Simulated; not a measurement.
## Ca2CrO4 (started from the K2NiF4 type) (I4/mmm): Hubbard U and Hund's J by constrained RPA

How strongly is the local Coulomb interaction screened in Ca2CrO4 (started from the K2NiF4 type) (I4/mmm)?

Program: an electronic-structure code. Level of theory: non-magnetic LDA, then constrained RPA, plane waves, PAW. Results are calculated unless marked as measured.

The structure was built from a prototype and need not be the compound's stable phase.

### Step 1. Set-up

Symmetry: I4/mmm, No. 139, tetragonal system. Conventional cell: a = 3.571 Å, b = 3.571 Å, c = 11.936 Å, α = 90.00°, β = 90.00°, γ = 90.00°. Nearest to Ca lie 9 O at 2.21 to 2.53 Å. Cr has 6 O at 1.79 to 1.97 Å nearest. Nearest to O lie 2 Cr at 1.79 Å and 4 Ca at 2.52 Å. Nearest to O lie 1 Cr at 1.97 Å and 5 Ca at 2.21 to 2.53 Å. Farther neighbours and most contacts between anions are not listed.

Structure file:

```cif
data_structure
_symmetry_space_group_name_H-M 'I4/mmm'
_symmetry_Int_Tables_number 139
_cell_length_a 3.5706
_cell_length_b 3.5706
_cell_length_c 11.9363
_cell_angle_alpha 90.000
_cell_angle_beta 90.000
_cell_angle_gamma 90.000
_cell_volume 152.18
loop_
_atom_site_label
_atom_site_type_symbol
_atom_site_symmetry_multiplicity
_atom_site_Wyckoff_symbol
_atom_site_fract_x
_atom_site_fract_y
_atom_site_fract_z
_atom_site_occupancy
Ca1 Ca 4 e 0.00000 0.00000 0.64935 1
Cr1 Cr 2 a 0.00000 0.00000 0.00000 1
O1 O 4 c 0.00000 0.50000 0.00000 1
O2 O 4 e 0.00000 0.00000 0.83456 1
```

The structure was relaxed with LDA. The structure type comes from a generator and need not be one that this composition takes. The structure was generated from a model, not taken from a measurement. The runs that relaxed it are not among those shown. The program's search for lower electronic states was switched off, so nothing shows that the state found is the lowest. The default PAW set here is soft_2. Its files were made with PBE.

### Step 2. LDA bands and orbital weights

This step: DFT, LDA, plane waves, PAW.

Contents of input.yaml:

```yaml
crystal:
  lattice:
    - [-1.78528681, 1.78528681, -5.96817155]
    - [1.78528681, -1.78528681, -5.96817155]
    - [-1.78528681, -1.78528681, 5.96817155]
  atoms:
    - { symbol: Ca, position: [0.350648176, 0.350648176, 0.0] }
    - { symbol: Ca, position: [0.649351824, 0.649351824, 0.0] }
    - { symbol: Cr, position: [0.0, 0.0, 0.0] }
    - { symbol: O, position: [0.0, 0.5, 0.5] }
    - { symbol: O, position: [0.5, 0.0, 0.5] }
    - { symbol: O, position: [0.1654416634, 0.1654416634, 0.0] }
    - { symbol: O, position: [0.8345583366, 0.8345583366, 0.0] }
kpoints:
  mp_grid: { grid: [12, 12, 12] }
  band_path:
    path:
      - [[0.0, 0.0, 0.0], [0.0, 0.0, 0.5], [0.25, 0.25, 0.25], [0.0, 0.5, 0.0], [0.0, 0.0, 0.0], [0.5, 0.5, -0.5], [0.27295684, 0.72704316, -0.27295684]]
      - [[-0.27295684, 0.27295684, 0.27295684], [0.0, 0.0, 0.0]]
      - [[0.0, 0.0, 0.5], [-0.04591368, 0.04591368, 0.5]]
      - [[0.5, 0.5, -0.04591368], [0.5, 0.5, -0.5]]
    npoints: 10
hamiltonian:
  xc: lda
scf:
  occupations: { method: gaussian, width: 0.08 }
  n_extra_bands: 19
  max_iter: 150
  lower_state_search: "off"
output:
  eigenvalues: true
  forces: true
  stress: true
  fatbands: true
  write_density: true
  write_potential: true
  elf: true
  volumetric_format: npy
```

The run is started by

```
> dft run input.yaml --threads 8 --pin off --max-ram 14745MiB --backend cpu --events-out ev --progress --plain --runs-dir out
```

Numbers of over 12 decimals in the logs are rounded to 6 here.

Output:

```text
basis.fft_grid_basis auto: the FFT boxes are laid along the combinations [[1, -1, 0], [0, 1, 0], [1, 0, 1]] of the cell's own vectors, 5.050, 6.480 and 3.571 Å long. The dense box has 36×45×24 points. Along the cell's own vectors, as sized, it would have 45×45×45, 2.34 times as many. Of the 16 symmetry operations that the crystal satisfies within crystal.symmetry.tolerance (time reversal apart; of a slab, those that  [...]
scf.n_extra_bands = 19 over 29 filled bands (N_el = 58.0): the run solves 48 bands
Engine: dft, aarch64-unknown-linux-gnu
Pseudopotentials: kind: paw
Pseudopotential: Ca, paw, valence charge 10, recommended cutoff 420 eV (normal), Ca.paw
Pseudopotential: Cr, paw, valence charge 14, recommended cutoff 420 eV (normal), Cr.paw
Pseudopotential: O, paw, valence charge 6, recommended cutoff 420 eV (normal), O.paw
Functional definition: SPW92
  exchange = slater_x
  correlation = pw_c
Crystal: 7 atoms, lattice volume = 76.088 Å³
Basis set: ecut = 420 eV, 1475 PW (Γ), FFT grids on a1−a2, a2, a1+a3
Bands: 48, of which v1, the nominal top of the filled ones, is band 29 counted from 1 (28 counted from 0)
Symmetry: 16 space group operations
Space group: I4/mmm (ITA 139), of the structure as read, at distance tolerance 4.2e-5 Å
k-points: 163 of 1728
Non-local potential: Ca, projectors of the file, l = 0: 3, l = 1: 2, l = 2: 2
Non-local potential: Cr, projectors of the file, l = 0: 3, l = 1: 2, l = 2: 3, l = 3: 1
Non-local potential: O, projectors of the file, l = 0: 2, l = 1: 2, l = 2: 1
PAW form: soft (Blöchl's): semilocal exchange-correlation on the pseudo side does not see the compensation charge
PAW frozen core: Ca, regenerated for the run's functional, and the local potential with it (the file was generated under x = pbe(κ = 0.804, μ = 0.219515), c = pbe(β = 0.066725))
PAW frozen core: Cr, regenerated for the run's functional, and the local potential with it (the file was generated under x = pbe(κ = 0.804, μ = 0.219515), c = pbe(β = 0.066725))
PAW frozen core: O, regenerated for the run's functional, and the local potential with it (the file was generated under x = pbe(κ = 0.804, μ = 0.219515), c = pbe(β = 0.066725))
PAW one-centre angular grid: Ca, 110 points (default); XC on 64 Gauss nodes
PAW one-centre angular grid: Cr, 590 points (default); XC on 64 Gauss nodes
PAW one-centre angular grid: O, 110 points (default); XC on 64 Gauss nodes
Initial density: superposition of atomic densities (neutral atoms: chi_scale 0, normalization atom), corrected by the library's trained network
Initial wavefunctions: pseudopotential atomic-orbital guess
Functional: x = slater, c = lda
SCF iter   1: F=—  HF=-9098.141772 eV  |F-HF|=—  |Δ(HF+E_count)|=         —  Δρ=1.65e-2  dr2=1.69e-1  ethr=1.77e-3  ⟨swp⟩=6.4  Hψ=35610  notcnv=0  defer=757
preconditioner: auto → Kerker (q_TF=auto, 2.608 Å⁻¹)  [metal: Δε(μ)=0.012 eV  Ē_g=17.348 eV  σ=0.080 eV  W_gap=0.08  n_scr=24 (ndim 8)  ℏωp=28.9 eV  f_vac=0.006  D(μ)=3.67/eV (n_scr^D=32)]
SCF iter   2: F=—  HF=-9098.103188 eV  |F-HF|=—  |Δ(HF+E_count)|=   3.86e-2  Δρ=7.98e-3  dr2=4.45e-2  ethr=2.92e-4  ⟨swp⟩=2.0  Hψ=9835  notcnv=0  defer=1768
SCF iter   3: F=—  HF=-9098.091959 eV  |F-HF|=—  |Δ(HF+E_count)|=   1.12e-2  Δρ=1.41e-3  dr2=9.94e-4  ethr=7.67e-5  ⟨swp⟩=2.0  Hψ=8166  notcnv=0  defer=1768
SCF iter   4: F=—  HF=-9098.091787 eV  |F-HF|=—  |Δ(HF+E_count)|=   1.72e-4  Δρ=3.48e-4  dr2=1.31e-4  ethr=1.71e-6  ⟨swp⟩=2.5  Hψ=9339  notcnv=0  defer=1768
SCF iter   5: F=—  HF=-9098.091768 eV  |F-HF|=—  |Δ(HF+E_count)|=   1.83e-5  Δρ=1.03e-4  dr2=1.07e-5  ethr=2.25e-7  ⟨swp⟩=2.0  Hψ=7746  notcnv=0  defer=1768
SCF iter   6: F=—  HF=-9098.091771 eV  |F-HF|=—  |Δ(HF+E_count)|=   2.50e-6  Δρ=3.50e-5  dr2=1.41e-6  ethr=1.85e-8  ⟨swp⟩=2.0  Hψ=10394  notcnv=0  defer=1769
SCF iter   7: F=-9098.091771 eV  HF=-9098.091771 eV  |F-HF|=6.65e-8  |Δ(HF+E_count)|=   2.06e-7  Δρ=1.29e-5  dr2=7.55e-8  ethr=1.72e-10  ⟨swp⟩=14.0  Hψ=58037  notcnv=0
SCF 1 converged in 7 iterations: F = -9098.091771 eV  dr2 = 7.55e-8
  greatest PAW one-centre occupation: 1.000 electrons in one spin orbital (limit 2), on the Cr atom at site 2 (counted from 0), in its partial waves of l = 0
NSCF: frozen V_eff on 94 k-points
SCF converged after 7 iterations
Free energy (F): -9098.091771 eV
Harris-Foulkes:  -9098.091771 eV  (|F-HF|=6.65e-8)
Internal energy: -9098.080226 eV  (E = F + TS)
E sigma→0 (E₀):  -9098.085998 eV
Entropy (-TS):   -0.011545 eV (-1.649 meV/atom)
Fermi energy:    11.373982 eV
--- Per-component energies (eV) ---
  E_band       = -403.473205
  E_kinetic    = 1603.977883
  E_local      = -4421.784944  (includes V_loc(G=0)·N_el)
  E_nonlocal   = 414.768580
  E_hartree    = 1705.897827
  E_xc         = -704.714950
  E_vxc        = -898.196378  (∫ρ·V_xc dr)
  E_paw        = -3359.284190  (= ΣΔE_a)
  E_vpaw       = -514.051201  (= ΣTr[D̂ρ^β])
  E_aug_tail   = 0.010307  (compensation charges beyond the density's cutoff)
  E_ewald      = -4338.269882
  E_core_change = 1.319142  (= ΣΔE_core)
  E_smearing   = -0.011545  (= −TS)
  E_closure    = -0.000000  (closes the sum)
  Σ components = -9098.091771   (vs F -9098.091771, Δ=0.00e0)
--- Forces (eV/Å), atoms counted from 1 ---
  atom   1  Ca     0.00000000    -0.00000000    -0.01272186
  atom   2  Ca     0.00000000     0.00000000     0.01272186
  atom   3  Cr     0.00000000     0.00000000     0.00000000
  atom   4  O     -0.00000000     0.00000000     0.00000000
  atom   5  O      0.00000000     0.00000000    -0.00000000
  atom   6  O      0.00000000    -0.00000000     0.03103318
  atom   7  O      0.00000000     0.00000000    -0.03103318
  max |Σ_I F_I| component: 1.04e-17 eV/Å
--- Stress (GPa, compression-positive) ---
        0.091872       0.000000       0.000000
        0.000000       0.091872       0.000000
        0.000000       0.000000      -0.260478
  P = ⅓ Tr σ = -0.0256 GPa (-0.256 kbar)
--- Band table (eV; the first three rows and the last of 163) ---
  k-point 0: bands = [... 25 lower, 9.3599, 9.3941, 9.3941, 9.7699, 10.8544, 10.8544, 12.5831, 13.2002, ... 15 higher]
  k-point 1: bands = [... 25 lower, 9.0813, 9.2929, 9.3266, 10.2629, 10.8812, 10.9520, 13.0680, 13.3428, ... 15 higher]
  k-point 2: bands = [... 25 lower, 8.6093, 9.1217, 9.2308, 11.0043, 11.0996, 11.2381, 13.6860, 14.1633, ... 15 higher]
  k-point 162: bands = [... 25 lower, 8.2870, 9.0302, 9.0302, 9.7723, 11.2973, 11.2973, 12.5596, 13.7495, ... 15 higher]
```

The job ended after 9 s (8 threads of Arm Neoverse V1, shared host; peak memory 0.77 GiB).

Numbers from this step:

- pressure: -0.02558 GPa

Electronic bands along the path, in eV, zero at the Fermi level:

```csv
point,band 26,band 27,band 28,band 29,band 30,band 31,band 32,band 33
Γ,-2.01,-1.98,-1.98,-1.60,-0.52,-0.52,1.21,1.83
halfway,-2.78,-2.39,-2.23,0.19,0.28,0.29,2.71,4.05
X,-2.55,-2.06,-1.81,1.14,1.18,1.26,3.42,4.07
halfway,-2.39,-2.06,-1.89,1.15,1.17,1.27,3.41,4.19
P,-2.11,-2.11,-2.06,1.16,1.16,1.28,3.39,4.49
halfway,-2.96,-2.33,-2.31,0.37,0.97,1.08,3.03,4.75
N,-2.68,-2.56,-2.55,-0.27,0.86,1.01,1.91,4.35
halfway,-2.68,-2.36,-2.24,-0.39,-0.12,0.12,1.79,3.13
Γ,-2.01,-1.98,-1.98,-1.60,-0.52,-0.52,1.21,1.83
halfway,-2.53,-2.19,-2.19,-1.60,-0.27,-0.27,1.20,2.16
M,-3.09,-2.34,-2.34,-1.60,-0.08,-0.08,1.19,2.38
halfway,-3.16,-2.56,-2.14,-0.29,-0.14,0.11,1.87,3.21
S,-2.85,-2.69,-2.36,-0.25,0.82,0.98,1.92,4.32
jump to S0,-2.85,-2.69,-2.36,-0.25,0.82,0.98,1.92,4.32
halfway,-2.64,-2.36,-2.30,-0.42,0.04,0.23,1.77,3.26
Γ,-2.01,-1.98,-1.98,-1.60,-0.52,-0.52,1.21,1.83
jump to X,-2.55,-2.06,-1.81,1.14,1.18,1.26,3.42,4.07
halfway,-2.57,-2.08,-1.81,1.13,1.17,1.25,3.42,4.08
R,-2.61,-2.12,-1.81,1.10,1.15,1.23,3.41,4.11
jump to G,-2.61,-2.12,-1.81,1.10,1.15,1.23,3.41,4.11
halfway,-3.02,-2.38,-2.03,0.07,0.10,0.31,3.02,3.65
M,-3.09,-2.34,-2.34,-1.60,-0.08,-0.08,1.19,2.38
```

Of the projections kept (Cr 3d, O 2p), the largest for each band there; the rest of the weight can lie on other orbitals:

```csv
point,band 26,band 27,band 28,band 29,band 30,band 31,band 32,band 33
Γ,O 2p 0.97,O 2p 0.98,O 2p 0.98,Cr 3d 0.99,Cr 3d 0.69,Cr 3d 0.69,Cr 3d 0.75,Cr 3d 0.59
X,O 2p 0.96,O 2p 0.99,O 2p 0.98,Cr 3d 0.65,Cr 3d 0.67,Cr 3d 0.63,Cr 3d 0.56,O 2p 0.03
P,O 2p 0.97,O 2p 0.97,O 2p 0.99,Cr 3d 0.66,Cr 3d 0.66,Cr 3d 0.63,Cr 3d 0.56,O 2p 0.05
N,O 2p 0.94,O 2p 0.96,O 2p 0.89,Cr 3d 0.72,Cr 3d 0.66,Cr 3d 0.65,Cr 3d 0.69,Cr 3d 0.55
Γ,O 2p 0.97,O 2p 0.98,O 2p 0.98,Cr 3d 0.99,Cr 3d 0.69,Cr 3d 0.69,Cr 3d 0.75,Cr 3d 0.59
M,O 2p 0.87,O 2p 0.97,O 2p 0.97,Cr 3d 0.99,Cr 3d 0.62,Cr 3d 0.62,Cr 3d 0.72,Cr 3d 0.62
```

Valence density in the ac plane of the conventional cell at fractional y = 0.000, with atoms of Ca and Cr and O within 0.2 Å of it. It is the smooth field of the valence electrons, not physical close to the nuclei.

Ten steps, logarithmic in the rise over the least value, from '0' (0 e/Å³) to '9' (17 e/Å³), each cell a mean:
```
98634577653478
43222233321234
54321000001234
77531000012467
76431000002356
33210000000123
33210000000123
76531000002467
77641000002467
55421111111245
11112344432111
00024677753100
00013567643100
32111233321122
66531000001356
77641000002467
65421000001356
22100000000122
44310000001234
77531000012467
76531000002357
43211111111233
65322345432245
99644677754579
```
Columns run along a (3.6 Å), rows up along c (11.9 Å), edges of the conventional cell, whose origin can differ from the input's. Atoms in or near the plane, at fractional coordinates: Ca at (0.00, 0.65), Ca at (0.00, 0.35), Cr at (0.00, 0.00), O at (0.50, 0.50), O at (0.50, 0.00), O at (0.00, 0.83), O at (0.00, 0.17).

ELF in the ac plane of the conventional cell at fractional y = 0.000, with atoms of Ca and Cr and O within 0.2 Å of it. It is the smooth field of the valence electrons, not physical close to the nuclei.

Values, 24 rows by 14 columns, each cell a mean:
```
0.80 0.72 0.45 0.25 0.51 0.75 0.70 0.62 0.71 0.69 0.38 0.26 0.57 0.76
0.31 0.28 0.20 0.15 0.26 0.48 0.61 0.65 0.57 0.41 0.21 0.15 0.23 0.30
0.69 0.66 0.57 0.38 0.19 0.11 0.12 0.13 0.12 0.14 0.26 0.46 0.61 0.67
0.48 0.66 0.79 0.72 0.48 0.19 0.06 0.03 0.09 0.29 0.58 0.76 0.76 0.60
0.65 0.74 0.80 0.73 0.53 0.23 0.07 0.04 0.11 0.34 0.61 0.77 0.80 0.72
0.51 0.50 0.45 0.36 0.23 0.11 0.05 0.03 0.06 0.14 0.27 0.39 0.47 0.51
0.46 0.42 0.29 0.14 0.05 0.03 0.03 0.03 0.03 0.03 0.08 0.20 0.35 0.44
0.82 0.83 0.78 0.55 0.18 0.04 0.03 0.03 0.03 0.07 0.31 0.65 0.80 0.83
0.79 0.83 0.83 0.65 0.24 0.05 0.03 0.03 0.03 0.08 0.38 0.75 0.84 0.81
0.80 0.75 0.57 0.30 0.13 0.18 0.25 0.28 0.23 0.13 0.14 0.39 0.67 0.78
0.25 0.20 0.13 0.20 0.45 0.66 0.73 0.75 0.72 0.60 0.35 0.14 0.14 0.22
0.02 0.04 0.17 0.49 0.75 0.76 0.60 0.47 0.67 0.80 0.69 0.36 0.10 0.03
0.03 0.04 0.13 0.41 0.71 0.78 0.70 0.63 0.72 0.77 0.61 0.30 0.09 0.04
0.48 0.38 0.21 0.14 0.28 0.51 0.62 0.65 0.59 0.43 0.22 0.15 0.29 0.42
0.83 0.82 0.72 0.44 0.13 0.08 0.12 0.13 0.11 0.09 0.23 0.56 0.77 0.83
0.78 0.82 0.83 0.67 0.26 0.05 0.02 0.03 0.03 0.09 0.41 0.76 0.84 0.81
0.79 0.76 0.66 0.41 0.13 0.03 0.03 0.03 0.03 0.05 0.21 0.52 0.72 0.78
0.30 0.28 0.21 0.12 0.06 0.04 0.03 0.03 0.03 0.05 0.08 0.14 0.24 0.30
0.69 0.68 0.63 0.53 0.34 0.15 0.05 0.03 0.08 0.22 0.42 0.58 0.65 0.68
0.53 0.69 0.81 0.75 0.55 0.24 0.07 0.04 0.11 0.36 0.64 0.79 0.77 0.63
0.59 0.70 0.76 0.64 0.39 0.15 0.05 0.03 0.07 0.22 0.49 0.71 0.76 0.68
0.54 0.50 0.40 0.26 0.16 0.19 0.25 0.28 0.23 0.15 0.17 0.30 0.44 0.52
0.43 0.38 0.23 0.17 0.37 0.62 0.72 0.74 0.70 0.54 0.27 0.17 0.30 0.40
0.90 0.81 0.52 0.26 0.54 0.73 0.60 0.47 0.67 0.72 0.40 0.30 0.66 0.85
```
Columns run along a (3.6 Å), rows up along c (11.9 Å), edges of the conventional cell, whose origin can differ from the input's. Atoms in or near the plane, at fractional coordinates: Ca at (0.00, 0.65), Ca at (0.00, 0.35), Cr at (0.00, 0.00), O at (0.50, 0.50), O at (0.50, 0.00), O at (0.00, 0.83), O at (0.00, 0.17).

(Continued in part 2 of 2.)

[Paths, hosts, dates, memory and timing lines, banners, echoed tables and standing remarks are left out of the program output.]

[Logs are printed without paths, hosts, clocks, repeated set-up lines and the standing remarks that a program may print on its own settings, such as how far it seeks lower states.]

[Runs of the session that timed out or met a known fault of the program may be left out.]

[Hosts, paths, dates, database ids (printed as entryN), source tags and the programs' standing remarks are cut or masked in the printed files.]
